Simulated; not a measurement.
**Quasiparticle gap of WSi2N4/WSi2N4 (MoSi2N4 type multilayer)**

How far does one-shot GW move the PBEsol gap of WSi2N4/WSi2N4 (MoSi2N4 type multilayer)?

Main program and level: unnamed code; PBEsol, then G0W0 on it, plane waves, PAW.

### 1. The structure

The cell holds 14 atoms: 2 W, 8 N and 4 Si. Cell: a = 2.910 Å, b = 2.910 Å, c = 61.400 Å, α = 90.0°, β = 90.0°, γ = 120.0°. It derives from N4Si2W1. Regions: layer 1 (WSi2N4), 7 atoms (1 W, 4 N and 2 Si); layer 2 (WSi2N4), 7 atoms (1 W, 4 N and 2 Si). Vacuum lies along c.

Coordinates:

```xyz
14
Lattice="2.9100 0.0000 0.0000 -1.4550 2.5201 0.0000 0.0000 0.0000 61.4000" Properties=species:S:1:pos:R:3
W     0.0000    0.0000   25.6500
N     0.0000    1.6801   26.9000
N     0.0000    1.6801   24.4000
Si    0.0000    1.6801   28.6500
Si    0.0000    1.6801   22.6500
N     1.4550    0.8400   29.1500
N     1.4550    0.8400   22.1500
W     0.0000    0.0000   35.7500
N     1.4550    0.8400   37.0000
N     1.4550    0.8400   34.5000
Si    1.4550    0.8400   38.7500
Si    1.4550    0.8400   32.7500
N     0.0000    1.6801   39.2500
N     0.0000    1.6801   32.2500
```

The start is a generated structure, not a measured one. At the settings of the band run the largest force is still 0.09 eV/Å. Spin-orbit coupling is left out unless a step names it. The Coulomb interaction is cut off across the vacuum.

### 2. Relaxing the structure

A relaxation at this level of theory: leftover forces would pass straight into the levels.

This step: DFT, PBEsol-D3(BJ), plane waves, PAW; PAW set soft_1.

Input file input.yaml:

```yaml
crystal:
  lattice:
    - [2.91, 0.0, 0.0]
    - [-1.455, 2.520133925, 0.0]
    - [0.0, 0.0, 61.4]
  atoms:
    - { symbol: W, position: [0.0, 0.0, 0.417752443] }
    - { symbol: "N", position: [0.3333333333, 0.6666666667, 0.4381107492] }
    - { symbol: "N", position: [0.3333333333, 0.6666666667, 0.3973941368] }
    - { symbol: Si, position: [0.3333333333, 0.6666666667, 0.4666123779] }
    - { symbol: Si, position: [0.3333333333, 0.6666666667, 0.3688925081] }
    - { symbol: "N", position: [0.6666666667, 0.3333333333, 0.4747557003] }
    - { symbol: "N", position: [0.6666666667, 0.3333333333, 0.3607491857] }
    - { symbol: W, position: [0.0, 0.0, 0.582247557] }
    - { symbol: "N", position: [0.6666666667, 0.3333333333, 0.6026058632] }
    - { symbol: "N", position: [0.6666666667, 0.3333333333, 0.5618892508] }
    - { symbol: Si, position: [0.6666666667, 0.3333333333, 0.6311074919] }
    - { symbol: Si, position: [0.6666666667, 0.3333333333, 0.5333876221] }
    - { symbol: "N", position: [0.3333333333, 0.6666666667, 0.6392508143] }
    - { symbol: "N", position: [0.3333333333, 0.6666666667, 0.5252442997] }
  periodic: [true, true, false]
kpoints:
  mp_grid: { grid: [9, 9, 1] }
hamiltonian:
  xc: pbesol
  dispersion: d3bj
  pseudopotentials: { kind: paw, paw: { folder: soft_1 }, xc_functional: pbe }
scf:
  occupations: { method: fermi_dirac, width: 0.02 }
relax:
  f_tol: 0.01
  max_steps: 100
  cell: {}
```

Launch:

```
$ dft run input.yaml --threads 2 --pin off --max-ram 92160MiB --backend cuda --events-out ev --progress --plain --runs-dir out --devices 1 --max-vram 13GiB
```

Numbers of over 12 decimals in the logs are rounded to 6 here.

The program printed:

```text
GPUs: using 1 of 1 available (devices: 1).
Engine: dft, x86_64-unknown-linux-gnu
Pseudopotentials: kind: paw
Pseudopotential: W, paw, valence charge 14, recommended cutoff 420 eV (normal), soft_1/W.paw
Pseudopotential: N, paw, valence charge 5, recommended cutoff 420 eV (normal), soft_1/N.paw
Pseudopotential: Si, paw, valence charge 4, recommended cutoff 420 eV (normal), soft_1/Si.paw
Functional definition: PBEsol
  exchange = pbesol_x
  correlation = pbesol_c
device memory: the entry about to start is reckoned to put 3.4 GiB on a device that reports 37.5 GiB free (of which the cap on the GPU budget leaves the run 13.0 GiB)
GPU FFT provider: cuFFT
GPU libraries: cuBLAS 13.8.2, cuFFT 12.4.0, cuSOLVER 12.3.4
Crystal: 14 atoms, lattice volume = 450.282 Å³
Basis set: ecut = 420 eV, 8761 PW (Γ), exchange–correlation on 40×40×864 points (8 copies of the dense FFT grid, shifted against one another)
Bands: 56, of which v1, the nominal top of the filled ones, is band 42 counted from 1 (41 counted from 0)
Symmetry: 12 space group operations
Space group: P-3m1 (ITA 164), of the structure as read, at distance tolerance 7.7e-5 Å
k-points: 12 of 81
Non-local potential: W, projectors of the file, l = 0: 3, l = 1: 2, l = 2: 2, l = 3: 1
Non-local potential: N, projectors of the file, l = 0: 2, l = 1: 2, l = 2: 1
Non-local potential: Si, projectors of the file, l = 0: 2, l = 1: 2, l = 2: 1
PAW form: soft (Blöchl's): semilocal exchange-correlation on the pseudo side does not see the compensation charge
PAW frozen core: W, regenerated for the run's functional, and the local potential with it (the file was generated under x = pbe(κ = 0.804, μ = 0.219515), c = pbe(β = 0.066725))
PAW frozen core: N, regenerated for the run's functional, and the local potential with it (the file was generated under x = pbe(κ = 0.804, μ = 0.219515), c = pbe(β = 0.066725))
PAW frozen core: Si, regenerated for the run's functional, and the local potential with it (the file was generated under x = pbe(κ = 0.804, μ = 0.219515), c = pbe(β = 0.066725))
PAW one-centre angular grid: W, 590 points (default); XC on 64 Gauss nodes
PAW one-centre angular grid: N, 110 points (default); XC on 64 Gauss nodes
PAW one-centre angular grid: Si, 110 points (default); XC on 64 Gauss nodes
Initial density: superposition of atomic densities (neutral atoms: chi_scale 0, normalization atom)
Initial wavefunctions: pseudopotential atomic-orbital guess
GPU buffer pool allocated for 172800 grid points (all kernels)
GPU transforms: local potential and band sums: pruned to the plane-wave sphere, on 20×20×432
Functional: x = pbesol(κ = 0.804, μ = 0.123457), c = pbesol(β = 0.046)
SCF iter   1: F=—  HF=-26061.019454 eV  |F-HF|=—  |Δ(HF+E_count)|=         —  Δρ=9.73e-2  dr2=4.72e1  ethr=3.10e-3  ⟨swp⟩=13.2  Hψ=5379  notcnv=0  defer=20
preconditioner: auto → Resta (q_TF=auto, 2.062 Å⁻¹)  ε∞=2.1  [insulator: Δε(μ)=2.294 eV  Ē_g=13.555 eV  σ=0.020 eV  W_gap=1.00  n_scr=40 (ndim 8)  ℏωp=14.4 eV  f_vac=0.661  D(μ)=0.00/eV (n_scr^D=0)  ε∞_Penn≈2.1  vacuum switching on, ρ_ref=1.3e-2 e/Å³]
SCF iter   2: F=—  HF=-26049.016214 eV  |F-HF|=—  |Δ(HF+E_count)|=    1.20e1  Δρ=4.30e-2  dr2=9.12e0  ethr=3.10e-3  ⟨swp⟩=5.7  Hψ=2480  notcnv=0  defer=86
SCF iter   3: F=—  HF=-26047.508384 eV  |F-HF|=—  |Δ(HF+E_count)|=    1.51e0  Δρ=1.77e-2  dr2=1.10e0  ethr=3.10e-3  ⟨swp⟩=4.9  Hψ=1728  notcnv=0  defer=96
SCF iter   4: F=—  HF=-26047.309227 eV  |F-HF|=—  |Δ(HF+E_count)|=   1.99e-1  Δρ=7.78e-3  dr2=1.60e-1  ethr=1.31e-3  ⟨swp⟩=2.8  Hψ=993  notcnv=0  defer=96
SCF iter   5: F=—  HF=-26047.307233 eV  |F-HF|=—  |Δ(HF+E_count)|=   1.99e-3  Δρ=1.52e-3  dr2=2.11e-2  ethr=1.90e-4  ⟨swp⟩=3.0  Hψ=1246  notcnv=0  defer=96
SCF iter   6: F=—  HF=-26047.304390 eV  |F-HF|=—  |Δ(HF+E_count)|=   2.84e-3  Δρ=3.51e-4  dr2=1.17e-3  ethr=2.51e-5  ⟨swp⟩=4.7  Hψ=1505  notcnv=0  defer=96
SCF iter   7: F=—  HF=-26047.304617 eV  |F-HF|=—  |Δ(HF+E_count)|=   2.27e-4  Δρ=3.45e-4  dr2=2.26e-3  ethr=1.39e-6  ⟨swp⟩=3.8  Hψ=1655  notcnv=0  defer=96
SCF iter   8: F=—  HF=-26047.304415 eV  |F-HF|=—  |Δ(HF+E_count)|=   2.02e-4  Δρ=1.23e-4  dr2=9.60e-5  ethr=1.39e-6  ⟨swp⟩=3.1  Hψ=1017  notcnv=0  defer=96
SCF iter   9: F=—  HF=-26047.304626 eV  |F-HF|=—  |Δ(HF+E_count)|=   2.11e-4  Δρ=5.61e-5  dr2=1.74e-5  ethr=1.14e-7  ⟨swp⟩=3.2  Hψ=1467  notcnv=0  defer=96
SCF iter  10: F=—  HF=-26047.304626 eV  |F-HF|=—  |Δ(HF+E_count)|=   5.27e-7  Δρ=1.24e-5  dr2=8.79e-7  ethr=2.07e-8  ⟨swp⟩=3.4  Hψ=1318  notcnv=0  defer=96
SCF iter  11: F=-26047.304626 eV  HF=-26047.304626 eV  |F-HF|=1.35e-8  |Δ(HF+E_count)|=   2.81e-7  Δρ=3.57e-6  dr2=5.52e-8  ethr=1.19e-10  ⟨swp⟩=5.7  Hψ=4168  notcnv=0
SCF 1 converged in 11 iterations: F = -26047.304626 eV  dr2 = 5.52e-8
  greatest PAW one-centre occupation: 0.999 electrons in one spin orbital (limit 2), on the W atom at site 7 (counted from 0), in its partial waves of l = 0
relax step   1: F+E_penalty+E_count = -26047.30462581 eV  Δ(F+E_penalty+E_count) = +0.000e0 eV  max|allowed force component| = 3.083e-1 eV/Å  Δτ_max = 0.0000 Å  P = -15.394 N/m  Ω = 450.282 Å³  fix = [c, alpha, beta]  reactions: c +0.000 N/m  (11 SCF iters, dr2 threshold 1.00e-7 eV, accepted)
[...]
relax step   6: F+E_penalty+E_count = -26047.43686917 eV  Δ(F+E_penalty+E_count) = -4.406e-4 eV  max|allowed force component| = 1.034e-2 eV/Å  Δτ_max = 0.0077 Å  P = +0.068 N/m  Ω = 442.476 Å³  energy of the carried Pulay correction = +4.630e-3 eV  fix = [c, alpha, beta]  reactions: c +0.000 N/m  (6 SCF iters, dr2 threshold 6.60e-7 eV, accepted)
relax step   7: F+E_penalty+E_count = -26047.43685749 eV  Δ(F+E_penalty+E_count) = +1.168e-5 eV  max|allowed force component| = 3.973e-3 eV/Å  Δτ_max = 0.0013 Å  P = +0.007 N/m  Ω = 442.513 Å³  energy of the carried Pulay correction = +4.608e-3 eV  fix = [c, alpha, beta]  reactions: c +0.000 N/m  (7 SCF iters, dr2 threshold 6.68e-9 eV, accepted)
relax step   8: F+E_penalty+E_count = -26047.43267109 eV  Δ(F+E_penalty+E_count) = +4.186e-3 eV  max|allowed force component| = 3.879e-3 eV/Å  Δτ_max = 0.0000 Å  P = -0.118 N/m  Ω = 442.513 Å³  fix = [c, alpha, beta]  reactions: c -0.000 N/m  stress off target by 1.18e-1 N/m on what of the cell is left free  SCF on the basis re-selected at this cell (its energy is not comparable with the rows above)  (8 SCF iters)
relax step   9: F+E_penalty+E_count = -26047.43270835 eV  Δ(F+E_penalty+E_count) = -3.726e-5 eV  max|allowed force component| = 1.645e-3 eV/Å  Δτ_max = 0.0008 Å  P = -0.017 N/m  Ω = 442.458 Å³  energy of the carried Pulay correction = +3.292e-5 eV  fix = [c, alpha, beta]  reactions: c -0.000 N/m  (6 SCF iters, dr2 threshold 4.73e-9 eV, accepted)
relax step  10: F+E_penalty+E_count = -26047.43266108 eV  Δ(F+E_penalty+E_count) = +4.728e-5 eV  max|allowed force component| = 1.667e-3 eV/Å  Δτ_max = 0.0000 Å  P = -0.018 N/m  Ω = 442.458 Å³  fix = [c, alpha, beta]  reactions: c -0.000 N/m  stress off target by 1.78e-2 N/m on what of the cell is left free  SCF on the basis re-selected at this cell (its energy is not comparable with the rows above)  (7 SCF iters)
basis re-selected at this cell: Δ(F+E_penalty+E_count) = +4.728e-5 eV, ΔP = -0.001 N/m vs the last step (what re-selecting the basis moved, of the pressure what is left beyond the Pulay correction that the steps carried, after the strain that the cell walked since its last selection, with what the two solves' SCF thresholds leave and, on support functions, any second-order correction that the steps lacked; it is no m [...]
SCF converged after 7 iterations
Free energy (F): -26047.432661 eV
Harris-Foulkes:  -26047.432661 eV  (|F-HF|=7.57e-10)
Internal energy: -26047.432661 eV  (E = F + TS)
E sigma→0 (E₀):  -26047.432661 eV
Fermi energy:    -4.107233 eV
--- Per-component energies (eV) ---
  E_band       = -1731.816050
  E_kinetic    = 2077.183030
  E_local      = -821961.999274  (includes V_loc(G=0)·N_el)
  E_nonlocal   = 320.491861
  E_hartree    = 409800.481739
  E_xc         = -1237.964290
  E_vxc        = -1268.184466  (∫ρ·V_xc dr)
  E_paw        = -19881.978270  (= ΣΔE_a)
  E_vpaw       = -500.278238  (= ΣTr[D̂ρ^β])
  E_aug_tail   = 0.007234  (compensation charges beyond the density's cutoff)
  E_ewald      = 404838.848987
  E_disp       = -3.298428  (pairwise vdW)
  E_core_change = 0.794749  (= ΣΔE_core)
  E_smearing   = -0.000000  (= −TS)
  E_closure    = 0.000000  (closes the sum)
  Σ components = -26047.432661   (vs F -26047.432661, Δ=0.00e0)
--- Forces (eV/Å), atoms counted from 1 ---
  atom   1  W      0.00000000     0.00000000    -0.00021508
  atom   2  N     -0.00000000    -0.00000000    -0.00166695
  atom   3  N      0.00000000    -0.00000000     0.00079982
  atom   4  Si     0.00000000    -0.00000000     0.00052326
  atom   5  Si     0.00000000    -0.00000000    -0.00020615
  atom   6  N      0.00000000     0.00000000     0.00017452
  atom   7  N      0.00000000     0.00000000     0.00040494
  atom   8  W      0.00000000    -0.00000000     0.00021508
  atom   9  N      0.00000000     0.00000000    -0.00079982
  atom  10  N      0.00000000     0.00000000     0.00166695
  atom  11  Si     0.00000000     0.00000000     0.00020615
  atom  12  Si    -0.00000000     0.00000000    -0.00052326
  atom  13  N     -0.00000000    -0.00000000    -0.00040494
  atom  14  N     -0.00000000    -0.00000000    -0.00017452
  max |Σ_I F_I| component: 3.82e-17 eV/Å
--- 2D stress c σ (N/m, compression-positive) ---
       -0.017809      -0.000000      -0.000000
        0.000000      -0.017809      -0.000000
       -0.000000      -0.000000      -0.000000
  P = ½ c Tr σ = -0.0178 N/m
--- Band table (eV; the first three rows and the last of 12) ---
  k-point 0: bands = [... 38 lower, -8.0568, -7.3992, -5.2072, -5.0866, -2.2199, -2.2199, -2.2182, -2.2182, ... 10 higher]
  k-point 1: bands = [... 38 lower, -7.7983, -7.3801, -5.4846, -5.4359, -2.4481, -2.3524, -2.2160, -2.2153, ... 10 higher]
  k-point 2: bands = [... 38 lower, -7.9378, -7.4718, -6.2974, -6.2758, -2.2935, -2.1761, -2.1185, -2.1163, ... 10 higher]
  k-point 11: bands = [... 38 lower, -7.7936, -7.7936, -5.5333, -5.5333, -3.1015, -3.0987, -0.3759, -0.3759, ... 10 higher]
  ° read free of the cell's end (the report's vacuum.weakly_bound_levels)
--- Relaxed structure (8 steps of the walk, 8 accepted, 2 SCFs on fresh bases) ---
  F+E_penalty+E_count = -26047.43266108 eV   max|allowed force component| = 1.667e-3 eV/Å   (the final SCF, on the basis selected at the relaxed cell)
  cell:  # Å, volume = 442.4575 Å³
    - [2.884605, 0.0, 0]
    - [-1.442302, 2.498141, 0]
    - [0, 0, 61.4]
  atoms:
    - { symbol: W, position: [0, 0, 0.421777] }
    - { symbol: N, position: [0.333333, 0.666667, 0.441987] }
    - { symbol: N, position: [0.333333, 0.666667, 0.401547] }
    - { symbol: Si, position: [0.333333, 0.666667, 0.470218] }
    - { symbol: Si, position: [0.333333, 0.666667, 0.373288] }
    - { symbol: N, position: [0.666667, 0.333333, 0.478290] }
    - { symbol: N, position: [0.666667, 0.333333, 0.365029] }
    - { symbol: W, position: [0, 0, 0.578223] }
    - { symbol: N, position: [0.666667, 0.333333, 0.598453] }
    - { symbol: N, position: [0.666667, 0.333333, 0.558013] }
    - { symbol: Si, position: [0.666667, 0.333333, 0.626712] }
    - { symbol: Si, position: [0.666667, 0.333333, 0.529782] }
    - { symbol: N, position: [0.333333, 0.666667, 0.634971] }
    - { symbol: N, position: [0.333333, 0.666667, 0.521710] }
```

Elapsed: 32 s, on 1 × NVIDIA H100 80GB HBM3 (shared by 6 runs) with 2 threads of AMD EPYC 7R13 (Zen 3), shared host; peak memory 1 GiB; 51 s of CPU time.

Relaxation path:

```tsv
step	energy less that of the first step (eV)	largest force component (eV/Å)	volume (Å³)
1	0.0000	0.3083	450.28
2	-0.1166	0.2528	443.60
3	-0.1292	0.1793	442.06
4	-0.1315	0.0838	442.34
5	-0.1318	0.1028	442.36
6	-0.1322	0.0103	442.48
7	-0.1322	0.0040	442.51
8*	-0.1280	0.0039	442.51
9	-0.1281	0.0016	442.46
10*	-0.1280	0.0017	442.46
```

Relaxation steps marked * repeat the geometry before them on a plane-wave basis chosen anew for their cell, so energy and pressure can jump there.

The run keeps the 12 symmetry operations that it works with, so distortions that break them were not tested.

```tsv
cell as run	before	after	change
a (Å)	2.910	2.885	-0.9 %
b (Å)	2.910	2.885	-0.9 %
```

The atoms that moved most (Å, along periodic axes as changes of fractional coordinates times the final cell, across vacuum about the mean position):

```tsv
atom	dx	dy	dz	length
Si11	0.000	0.000	-0.270	0.270
Si5	0.000	0.000	0.270	0.270
N13	0.000	0.000	-0.263	0.263
N7	0.000	0.000	0.263	0.263
N3	0.000	0.000	0.255	0.255
N9	0.000	0.000	-0.255	0.255
W8	0.000	0.000	-0.247	0.247
W1	0.000	0.000	0.247	0.247
```

Final coordinates:

```xyz
14
Lattice="2.8846 0.0000 0.0000 -1.4423 2.4981 0.0000 0.0000 0.0000 61.4000" Properties=species:S:1:pos:R:3
W     0.0000    0.0000   25.8971
N     0.0000    1.6654   27.1380
N     0.0000    1.6654   24.6550
Si    0.0000    1.6654   28.8714
Si    0.0000    1.6654   22.9199
N     1.4423    0.8327   29.3670
N     1.4423    0.8327   22.4128
W     0.0000    0.0000   35.5029
N     1.4423    0.8327   36.7450
N     1.4423    0.8327   34.2620
Si    1.4423    0.8327   38.4801
Si    1.4423    0.8327   32.5286
N     0.0000    1.6654   38.9872
N     0.0000    1.6654   32.0330
```

(Part 1 of 3 ends here.)

[Paths, hosts, dates, memory and timing lines, banners, echoed tables and standing remarks are left out of the program output.]

[Logs are printed without paths, hosts, clocks, repeated set-up lines and the standing remarks that a program may print on its own settings, such as how far it seeks lower states.]

[Runs of the session that timed out or met a known fault of the program may be left out.]

[Cells called generated may have been cut or substituted from an entry of the Crystallography Open Database or the Materials Project.]

[Hosts, paths, dates, database ids (printed as entryN), source tags and the programs' standing remarks are cut or masked in the printed files.]
